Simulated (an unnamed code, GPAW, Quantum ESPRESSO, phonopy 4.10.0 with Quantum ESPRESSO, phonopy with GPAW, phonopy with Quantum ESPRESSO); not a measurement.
**KY3 (Fm-3m): zone-centre modes from displaced atoms**

Is this structure of KY3 (Fm-3m) stable at the zone centre, and do the programs agree?

Method: DFT PBE, scalar-relativistic, plane waves, JTH PAW pseudopotentials (first level), in Quantum ESPRESSO 7.5.

The structure was built from a prototype and need not be the compound's stable phase.

**1. The starting structure**

Symmetry: Fm-3m, No. 225, cubic system. Conventional cell: a = 8.692 Å, b = 8.692 Å, c = 8.692 Å, α = 90.00°, β = 90.00°, γ = 90.00°. Nearest to K lie 8 Y at 3.76 Å. Y has 8 Y at 3.76 Å nearest. Y has 4 Y at 3.76 Å and 4 K at 3.76 Å nearest. Farther neighbours are not listed.

**2. A probe with smearing**

A cheap run with smearing and empty bands tells whether the crystal has a gap, which sets the smearing width and the k meshes later on.

This step: DFT PBE, scalar-relativistic, plane waves, PAW; PAW set soft_1 (unnamed code).

File input.yaml:

```yaml
crystal:
  lattice:
    - [-4.34589387, 0.0, 4.34589387]
    - [0.0, 4.34589387, 4.34589387]
    - [-4.34589387, 4.34589387, 0.0]
  atoms:
    - { symbol: K, position: [0.0, 0.0, 0.0] }
    - { symbol: "Y", position: [0.5, 0.5, 0.5] }
    - { symbol: "Y", position: [0.75, 0.75, 0.75] }
    - { symbol: "Y", position: [0.25, 0.25, 0.25] }
kpoints:
  mp_grid: { grid: [4, 4, 4] }
hamiltonian:
  xc: pbe
  pseudopotentials: { kind: paw, paw: { folder: soft_1 } }
scf:
  occupations: { method: gaussian, width: 0.1 }
output:
  forces: true
  stress: true
  eigenvalues: true
```

The run is started by

```console
> dft run input.yaml --threads 4 --pin off --max-ram 9216MiB --backend cpu --events-out ev --progress --plain --runs-dir out
```

Numbers of over 12 decimals in the logs are rounded to 6 here.

What it wrote:

```text
Engine: dft, aarch64-unknown-linux-gnu
Pseudopotentials: kind: paw
Pseudopotential: K, paw, valence charge 9, recommended cutoff 420 eV (normal), soft_1/K.paw
Pseudopotential: Y, paw, valence charge 11, recommended cutoff 420 eV (normal), soft_1/Y.paw
Functional definition: PBE
  parameter kappa = 0.804
  parameter beta = 0.066725
  exchange = pbe_x(kappa = kappa, mu = beta*pi^2/3)
  correlation = pbe_c(beta = beta)
Crystal: 4 atoms, lattice volume = 164.160 Å³
Basis set: ecut = 420 eV, 3143 PW (Γ), exchange–correlation on 90×90×90 points (8 copies of the dense FFT grid, shifted against one another)
Bands: 26, of which v1, the nominal top of the filled ones, is band 21 counted from 1 (20 counted from 0)
Symmetry: 48 space group operations
Space group: Fm-3m (ITA 225), of the structure as read, at distance tolerance 5.5e-5 Å
k-points: 8 of 64
Non-local potential: K, projectors of the file, l = 0: 3, l = 1: 2, l = 2: 2
[...]
Σ components = -13081.527020   (vs F -13081.527020, Δ=0.00e0)
--- Forces (eV/Å), atoms counted from 1 ---
  atom   1  K      0.00000000     0.00000000    -0.00000000
  atom   2  Y     -0.00000000    -0.00000000    -0.00000000
  atom   3  Y      0.00000000    -0.00000000    -0.00000000
  atom   4  Y      0.00000000    -0.00000000    -0.00000000
  max |Σ_I F_I| component: 1.16e-17 eV/Å
--- Stress (GPa, compression-positive) ---
       -2.704999       0.000000       0.000000
       -0.000000      -2.704999      -0.000000
        0.000000       0.000000      -2.704999
  P = ⅓ Tr σ = -2.7050 GPa (-27.050 kbar)
--- Band table (eV; the first three rows and the last of 8) ---
  k-point 0: bands = [... 17 lower, 5.8001, 5.8001, 6.4690, 6.4690, 6.4690, 6.6702, 6.6702, 6.6702, ... 1 higher]
  k-point 1: bands = [... 17 lower, 5.7925, 6.0010, 6.0010, 6.3057, 6.5697, 6.5697, 6.6603, 6.6603, ... 1 higher]
  k-point 2: bands = [... 17 lower, 4.4698, 6.2763, 6.2763, 6.3808, 6.5373, 6.5373, 6.8691, 6.8691, ... 1 higher]
  k-point 7: bands = [... 17 lower, 4.8308, 4.8308, 5.5415, 6.6769, 6.6769, 7.0297, 7.0398, 7.0619, ... 1 higher]
[key lines of the parts left out:]
SCF converged after 8 iterations
Free energy (F): -13081.527020 eV
Fermi energy:    6.525187 eV
```

It took 0.62 s on 4 threads of Arm Neoverse V2, shared host; peak memory 0.43 GiB.

Numbers from this step:

```yaml
pressure: -2.705 GPa
volume_per_atom: 41.04 Å³
gap_on_the_k_mesh: 0 eV
```

No gap opens on this mesh, so smearing is kept; the start stands at -2.7 GPa.

**3. Relaxing the cell, Quantum ESPRESSO PBE**

A level has its own equilibrium cell, which is sought here; levels that aren't relaxed below take the first one's cell. Plane waves with JTH PAW potentials: the basis doesn't move with the atoms and converges with the cutoff.

This step: DFT PBE, scalar-relativistic, plane waves, JTH PAW pseudopotentials (Quantum ESPRESSO 7.5).

File relax.py:

```python
import os
import numpy as np
from ase.io import read, write
from ase.calculators.espresso import Espresso, EspressoProfile
from ase.constraints import FixSymmetry
from ase.optimize import BFGS
from ase.filters import FrechetCellFilter

def calculator(label):
    return Espresso(profile=EspressoProfile(command='mpirun -n 4 pw.x -nk 4', pseudo_dir=os.path.abspath('pseudo')), directory=label,
                    pseudopotentials={'K': 'K.upf', 'Y': 'Y.upf'}, kpts=(8, 8, 8),
                    input_data=dict(ecutwfc=54.0, ecutrho=270.0, occupations='smearing', smearing='fd', degauss=0.00735, conv_thr=1e-10,
                                    mixing_beta=0.7, electron_maxstep=200, tprnfor=True, tstress=True, disk_io='none'))

atoms = read('POSCAR')
atoms.set_constraint(FixSymmetry(atoms, symprec=1e-3))
atoms.calc = calculator('relax')
opt = BFGS(FrechetCellFilter(atoms), trajectory='relax.traj')
if not opt.run(fmax=0.002, steps=80):
    raise RuntimeError('relaxation not converged')
print('cell', atoms.cell.cellpar().round(4), 'volume per atom', round(atoms.get_volume() / len(atoms), 4))
```

File POSCAR:

```
K  Y 
 1.0000000000000000
    -4.3458938700000003    0.0000000000000000    4.3458938700000003
     0.0000000000000000    4.3458938700000003    4.3458938700000003
    -4.3458938700000003    4.3458938700000003    0.0000000000000000
 K   Y  
   1   3
Direct
 -0.0000000000000000  0.0000000000000000 -0.0000000000000000
  0.5000000000000000  0.5000000000000000  0.5000000000000000
  0.7500000000000000  0.7500000000000000  0.7499999999999999
  0.2500000000000000  0.2500000000000000  0.2500000000000000
```

The run is started by

```console
> python relax.py
```

What it wrote:

```text
[clock times left out]
Step          Energy          fmax
BFGS:    0   -13070.452788        0.616276
BFGS:    1   -13070.468750        0.583733
BFGS:    2   -13070.600999        0.060220
BFGS:    3   -13070.601829        0.004505
BFGS:    4   -13070.601833        0.000034
cell [ 5.9154  5.9154  5.9154 60.     60.     60.    ] volume per atom 36.5912
```

Step by step:

```tsv
step	energy less that of the first step (eV)	volume (Å³)
1	0.0000	164.16
2	-0.0160	163.08
3	-0.1482	144.86
4	-0.1490	146.48
5	-0.1490	146.36
```

```tsv
conventional cell, symmetrised	before	after	change
a (Å)	8.692	8.366	-3.8 %
b (Å)	8.692	8.366	-3.8 %
c (Å)	8.692	8.366	-3.8 %
volume (Å³/atom)	41.04	36.59	-10.8 %
```

The relaxed structure:

```xyz
4
Lattice="-4.1828 0.0000 4.1828 0.0000 4.1828 4.1828 -4.1828 4.1828 0.0000" Properties=species:S:1:pos:R:3 pbc="T T T"
K     0.0000    0.0000    0.0000
Y    -4.1828    4.1828    4.1828
Y    -6.2742    6.2742    6.2742
Y    -2.0914    2.0914    2.0914
```

Worked out from the results:

| Item | Value |
| --- | --- |
| volume per atom | 36.59 Å³ |

The cutoff is raised for this step, since the stress converges more slowly than the forces and a low one would shrink the cell.

**4. Forces on displaced atoms, Quantum ESPRESSO PBE (own cell)**

At the zone centre all cells move alike, so single atoms of the unit cell are moved, by 0.02 Å along the few directions that symmetry leaves unlike.

File forces.py:

```python
import os
import numpy as np
from ase.io import read, write
from ase.calculators.espresso import Espresso, EspressoProfile
from glob import glob

def calculator(label):
    return Espresso(profile=EspressoProfile(command='mpirun -n 4 pw.x -nk 4', pseudo_dir=os.path.abspath('pseudo')), directory=label,
                    pseudopotentials={'K': 'K.upf', 'Y': 'Y.upf'}, kpts=(8, 8, 8),
                    input_data=dict(ecutwfc=40.0, ecutrho=200.0, occupations='smearing', smearing='fd', degauss=0.00735, conv_thr=1e-10,
                                    mixing_beta=0.7, electron_maxstep=200, tprnfor=True, tstress=False, disk_io='none'))

forces = []
for name in sorted(glob('POSCAR-*')):
    atoms = read(name, format='vasp')
    atoms.calc = calculator(name.replace('POSCAR', 'disp'))
    forces.append(atoms.get_forces())
    print(name, 'energy', round(atoms.get_potential_energy(), 6), 'eV  largest force', round(float(abs(forces[-1]).max()), 5), 'eV/A', flush=True)
np.save('forces.npy', np.array(forces))
```

File POSCAR:

```
K  Y 
 1.0000000000000000
    -4.1828179999999984    0.0000000000000000    4.1828179999999984
     0.0000000000000000    4.1828179999999993    4.1828179999999984
    -4.1828179999999984    4.1828180000000001    0.0000000000000000
 K   Y  
   1   3
Direct
 -0.0000000000000000  0.0000000000000000 -0.0000000000000000
  0.5000000000000000  0.4999999999999999  0.5000000000000000
  0.7500000000000000  0.7499999999999999  0.7500000000000001
  0.2500000000000000  0.2499999999999999  0.2500000000000000
```

File displace.py:

```python
import phonopy
from phonopy.interface.calculator import read_crystal_structure, write_supercells_with_displacements

cell, info = read_crystal_structure('POSCAR', interface_mode='vasp')
ph = phonopy.Phonopy(cell, supercell_matrix=[1, 1, 1], primitive_matrix='P')
ph.generate_displacements(distance=0.02)
write_supercells_with_displacements('vasp', ph.supercell, ph.supercells_with_displacements)
ph.save('phonopy_disp.yaml')
print(len(ph.supercells_with_displacements), 'displaced supercells of', len(ph.supercell), 'atoms')
```

The run is started by

```console
> python displace.py
> python forces.py
```

What it wrote:

```text
POSCAR-001 energy -13070.57824 eV  largest force 0.03621 eV/A
POSCAR-002 energy -13070.578244 eV  largest force 0.03598 eV/A
POSCAR-003 energy -13070.578334 eV  largest force 0.02956 eV/A
```

The largest force components lie between 0.030 and 0.036 eV/Å. The forces are taken at 40 Ry, well under the cutoff of the relaxation, so they carry a larger basis error.

**5. From forces to phonons, Quantum ESPRESSO PBE (own cell)**

Forces over shifts give the constants, symmetry fills in the rest, and the drift of the forces is removed so that the acoustic modes vanish at Γ.

File phonons.py:

```python
import numpy as np
import phonopy

ph = phonopy.load('phonopy_disp.yaml', produce_fc=False, is_nac=False)
f = np.load('forces.npy')
ph.forces = f - f.mean(axis=1, keepdims=True)
ph.produce_force_constants()
ph.symmetrize_force_constants()
ph.run_qpoints([[0, 0, 0]])
print('THz', np.round(ph.qpoints.frequencies[0], 3))
ph.set_irreps([0, 0, 0], degeneracy_tolerance=0.05)
ph.show_irreps()
```

The run is started by

```console
> python phonons.py
```

What it wrote:

```text
THz [-0.    -0.     0.     2.306  2.306  2.306  3.127  3.127  3.127  4.404
  4.404  4.404]

-------------------------------
  Irreducible representations
-------------------------------
q-point: [0. 0. 0.]
Point group: m-3m
Point group at q-point: m-3m

Original rotation matrices:

     1         2         3         4         5         6
 --------  --------  --------  --------  --------  --------
  1  0  0  -1  0  0   1  1  1  -1 -1 -1   0  1  0   0 -1  0
  0  1  0   0 -1  0   0  0 -1   0  0  1   1  0  0  -1  0  0
  0  0  1   0  0 -1  -1  0  0   1  0  0  -1 -1 -1   1  1  1

     7         8         9        10        11        12
 --------  --------  --------  --------  --------  --------
  0  0 -1   0  0  1   0  0  1   0  0 -1  -1  0  0   1  0  0
  1  1  1  -1 -1 -1  -1 -1 -1   1  1  1   0 -1  0   0  1  0
  0 -1  0   0  1  0   1  0  0  -1  0  0   1  1  1  -1 -1 -1

    13        14        15        16        17        18
 --------  --------  --------  --------  --------  --------
 -1 -1 -1   1  1  1   0 -1  0   0  1  0   0  0  1   0  0 -1
  0  0  1   0  0 -1  -1  0  0   1  0  0   0  1  0   0 -1  0
  0  1  0   0 -1  0   0  0 -1   0  0  1  -1 -1 -1   1  1  1

    19        20        21        22        23        24
 --------  --------  --------  --------  --------  --------
 -1  0  0   1  0  0  -1 -1 -1   1  1  1   0 -1  0   0  1  0
  0  0 -1   0  0  1   1  0  0  -1  0  0   1  1  1  -1 -1 -1
  0 -1  0   0  1  0   0  0  1   0  0 -1  -1  0  0   1  0  0

    25        26        27        28        29        30
 --------  --------  --------  --------  --------  --------
  1  0  0  -1  0  0   1  1  1  -1 -1 -1   0  1  0   0 -1  0
 -1 -1 -1   1  1  1   0 -1  0   0  1  0   0  0  1   0  0 -1
  0  1  0   0 -1  0   0  0 -1   0  0  1   1  0  0  -1  0  0

    31        32        33        34        35        36
 --------  --------  --------  --------  --------  --------
  0  0 -1   0  0  1  -1 -1 -1   1  1  1   0 -1  0   0  1  0
[...]
37        38        39        40        41        42
 --------  --------  --------  --------  --------  --------
[...]
43        44        45        46        47        48
 --------  --------  --------  --------  --------  --------
[...]
Transformation matrix:

-0.500  0.000 -0.500
 0.000  0.500  0.500
 0.500  0.500  0.000

Rotation matrices after transformation matrix:

     E         i        C4        S4       C4^2       sgh
 --------  --------  --------  --------  --------  --------
[...]
C4        S4       C4^2       sgh       C2        sgd
 --------  --------  --------  --------  --------  --------
[...]
C4^2       sgh       C2        sgd       C3        S6
 --------  --------  --------  --------  --------  --------
[...]
C2        sgd       C3        S6        C4        S4
 --------  --------  --------  --------  --------  --------
[...]
C3        S6        C2        sgd       C3        S6
 --------  --------  --------  --------  --------  --------
[...]
C4        S4        C3        S6        C4        S4
 --------  --------  --------  --------  --------  --------
[...]
0  1  0   0 -1  0   0  0  1   0  0 -1   0  0  1   0  0 -1
  1  0  0  -1  0  0   1  0  0  -1  0  0   0 -1  0   0  1  0

    C3        S6        C2        sgd       C3        S6
 --------  --------  --------  --------  --------  --------
  0 -1  0   0  1  0  -1  0  0   1  0  0   0 -1  0   0  1  0
  0  0  1   0  0 -1   0  0  1   0  0 -1   0  0 -1   0  0  1
 -1  0  0   1  0  0   0  1  0   0 -1  0   1  0  0  -1  0  0

    C2        sgd       C3        S6        C4        S4
 --------  --------  --------  --------  --------  --------
 -1  0  0   1  0  0   0  1  0   0 -1  0   1  0  0  -1  0  0
  0  0 -1   0  0  1   0  0 -1   0  0  1   0  0 -1   0  0  1
  0 -1  0   0  1  0  -1  0  0   1  0  0   0  1  0   0 -1  0

Character table:

  1 (  -0.000): T1u
    ( 3,   0.0) ( 3, 180.0) ( 1,   0.0) ( 1, 180.0) ( 1, 180.0) ( 1,   0.0)
    ( 1,   0.0) ( 1, 180.0) ( 1, 180.0) ( 1,   0.0) ( 1, 180.0) ( 1,   0.0)
    ( 1, 180.0) ( 1,   0.0) ( 1, 180.0) ( 1,   0.0) ( 0,   0.0) ( 0,   0.0)
    ( 1, 180.0) ( 1,   0.0) ( 0,   0.0) ( 0,   0.0) ( 1,   0.0) ( 1, 180.0)
    ( 0,   0.0) ( 0,   0.0) ( 1, 180.0) ( 1,   0.0) ( 0,   0.0) ( 0,   0.0)
    ( 1,   0.0) ( 1, 180.0) ( 0,   0.0) ( 0,   0.0) ( 1,   0.0) ( 1, 180.0)
    ( 0,   0.0) ( 0,   0.0) ( 1, 180.0) ( 1,   0.0) ( 0,   0.0) ( 0,   0.0)
    ( 1, 180.0) ( 1,   0.0) ( 0,   0.0) ( 0,   0.0) ( 1,   0.0) ( 1, 180.0)

  4 (   2.306): T2g
    ( 3,   0.0) ( 3,   0.0) ( 1, 180.0) ( 1, 180.0) ( 1, 180.0) ( 1, 180.0)
    ( 1, 180.0) ( 1, 180.0) ( 1, 180.0) ( 1, 180.0) ( 1,   0.0) ( 1,   0.0)
    ( 1, 180.0) ( 1, 180.0) ( 1,   0.0) ( 1,   0.0) ( 0,   0.0) ( 0,   0.0)
    ( 1,   0.0) ( 1,   0.0) ( 0,   0.0) ( 0,   0.0) ( 1, 180.0) ( 1, 180.0)
    ( 0,   0.0) ( 0,   0.0) ( 1,   0.0) ( 1,   0.0) ( 0,   0.0) ( 0,   0.0)
    ( 1, 180.0) ( 1, 180.0) ( 0,   0.0) ( 0,   0.0) ( 1, 180.0) ( 1, 180.0)
    ( 0,   0.0) ( 0,   0.0) ( 1,   0.0) ( 1,   0.0) ( 0,   0.0) ( 0,   0.0)
    ( 1,   0.0) ( 1,   0.0) ( 0,   0.0) ( 0,   0.0) ( 1, 180.0) ( 1, 180.0)

  7 (   3.127): T1u
[...]
10 (   4.404): T1u
    ( 3,   0.0) ( 3, 180.0) ( 1,   0.0) ( 1, 180.0) ( 1, 180.0) ( 1,   0.0)
    ( 1,   0.0) ( 1, 180.0) ( 1, 180.0) ( 1,   0.0) ( 1, 180.0) ( 1,   0.0)
    ( 1, 180.0) ( 1,   0.0) ( 1, 180.0) ( 1,   0.0) ( 0,   0.0) ( 0,   0.0)
    ( 1, 180.0) ( 1,   0.0) ( 0,   0.0) ( 0,   0.0) ( 1,   0.0) ( 1, 180.0)
    ( 0,   0.0) ( 0,   0.0) ( 1, 180.0) ( 1,   0.0) ( 0,   0.0) ( 0,   0.0)
    ( 1,   0.0) ( 1, 180.0) ( 0,   0.0) ( 0,   0.0) ( 1,   0.0) ( 1, 180.0)
    ( 0,   0.0) ( 0,   0.0) ( 1, 180.0) ( 1,   0.0) ( 0,   0.0) ( 0,   0.0)
    ( 1, 180.0) ( 1,   0.0) ( 0,   0.0) ( 0,   0.0) ( 1,   0.0) ( 1, 180.0)
```

Numbers from this step:

```yaml
highest_optical_zone_centre_mode_no_lo_to_term: 146.9 cm⁻¹
lowest_optical_zone_centre_mode: 76.93 cm⁻¹
```

No LO-TO term; unit eigenvectors of the mass-weighted matrix. Modes at Γ, with each element's share of the kinetic energy:

```tsv
mode	frequency (cm⁻¹)	symmetry	K %	Y %
1	0.0	T1u	13	87
2	0.0	T1u	13	87
3	0.0	T1u	13	87
4	76.9	T2g	0	100
5	76.9	T2g	0	100
6	76.9	T2g	0	100
7	104.3	T1u	9	91
8	104.3	T1u	9	91
9	104.3	T1u	9	91
10	146.9	T1u	78	22
11	146.9	T1u	78	22
12	146.9	T1u	78	22
```

Displacements in mode 4 (76.9 cm⁻¹), the largest set to 1:
```
K1   0.00  0.00  0.00
Y2   0.00  0.00  0.00
Y3   0.00  0.00 -1.00
Y4   0.00  0.00  1.00
```

Displacements in mode 10 (146.9 cm⁻¹), the largest set to 1:
```
K1   0.00 -0.35  1.00
Y2   0.00 -0.02  0.06
Y3   0.00  0.09 -0.25
Y4   0.00  0.09 -0.25
```

The lowest optical mode at Γ lies at 77 cm⁻¹.

**6. Displaced cells, GPAW PBE**

Plane waves don't move with the atoms and converge with the cutoff; the PAW setups add fixed atomic parts.

This step: DFT PBE, scalar-relativistic, plane waves, GPAW PAW setups (GPAW 26.7.0).

File forces.py:

```python
import os
import numpy as np
from ase.io import read, write
from gpaw import GPAW, PW, FermiDirac
from glob import glob
from ase.parallel import parprint, world

def calculator(label):
    return GPAW(mode=PW(500), xc='PBE', kpts={'size': (10, 10, 10), 'gamma': True}, occupations=FermiDirac(0.1),
                convergence={'forces': 1e-4, 'density': 1e-7}, maxiter=200, txt=label + '.txt')

forces = []
for name in sorted(glob('POSCAR-*')):
    atoms = read(name, format='vasp')
    atoms.calc = calculator(name.replace('POSCAR', 'disp'))
    forces.append(atoms.get_forces())
    parprint(name, 'energy', round(atoms.get_potential_energy(), 6), 'eV  largest force', round(float(abs(forces[-1]).max()), 5), 'eV/A', flush=True)
if world.rank == 0:
    np.save('forces.npy', np.array(forces))
```

POSCAR is that of step 4.

displace.py is that of step 4.

The run is started by

```console
> python displace.py
> mpirun -n 4 gpaw python forces.py
```

What it wrote:

```text
POSCAR-001 energy -13.14088 eV  largest force 0.03616 eV/A
POSCAR-002 energy -13.140906 eV  largest force 0.03629 eV/A
POSCAR-003 energy -13.140974 eV  largest force 0.02994 eV/A
```

Hardware: 4 MPI ranks.

Worked out from the results:

```
net force left over, by displaced cell : 0, 0, 0 eV/Å
```

The largest force components lie between 0.030 and 0.036 eV/Å.

[end of part 1 of 2]

[Host names and launcher messages were left out of these logs when they were recorded.]

[Logs are printed without paths, hosts, clocks, repeated set-up lines and the standing remarks that a program may print on its own settings, such as how far it seeks lower states.]

[Hosts, paths, dates, database ids (printed as entryN), source tags and the programs' standing remarks are cut or masked in the printed files.]
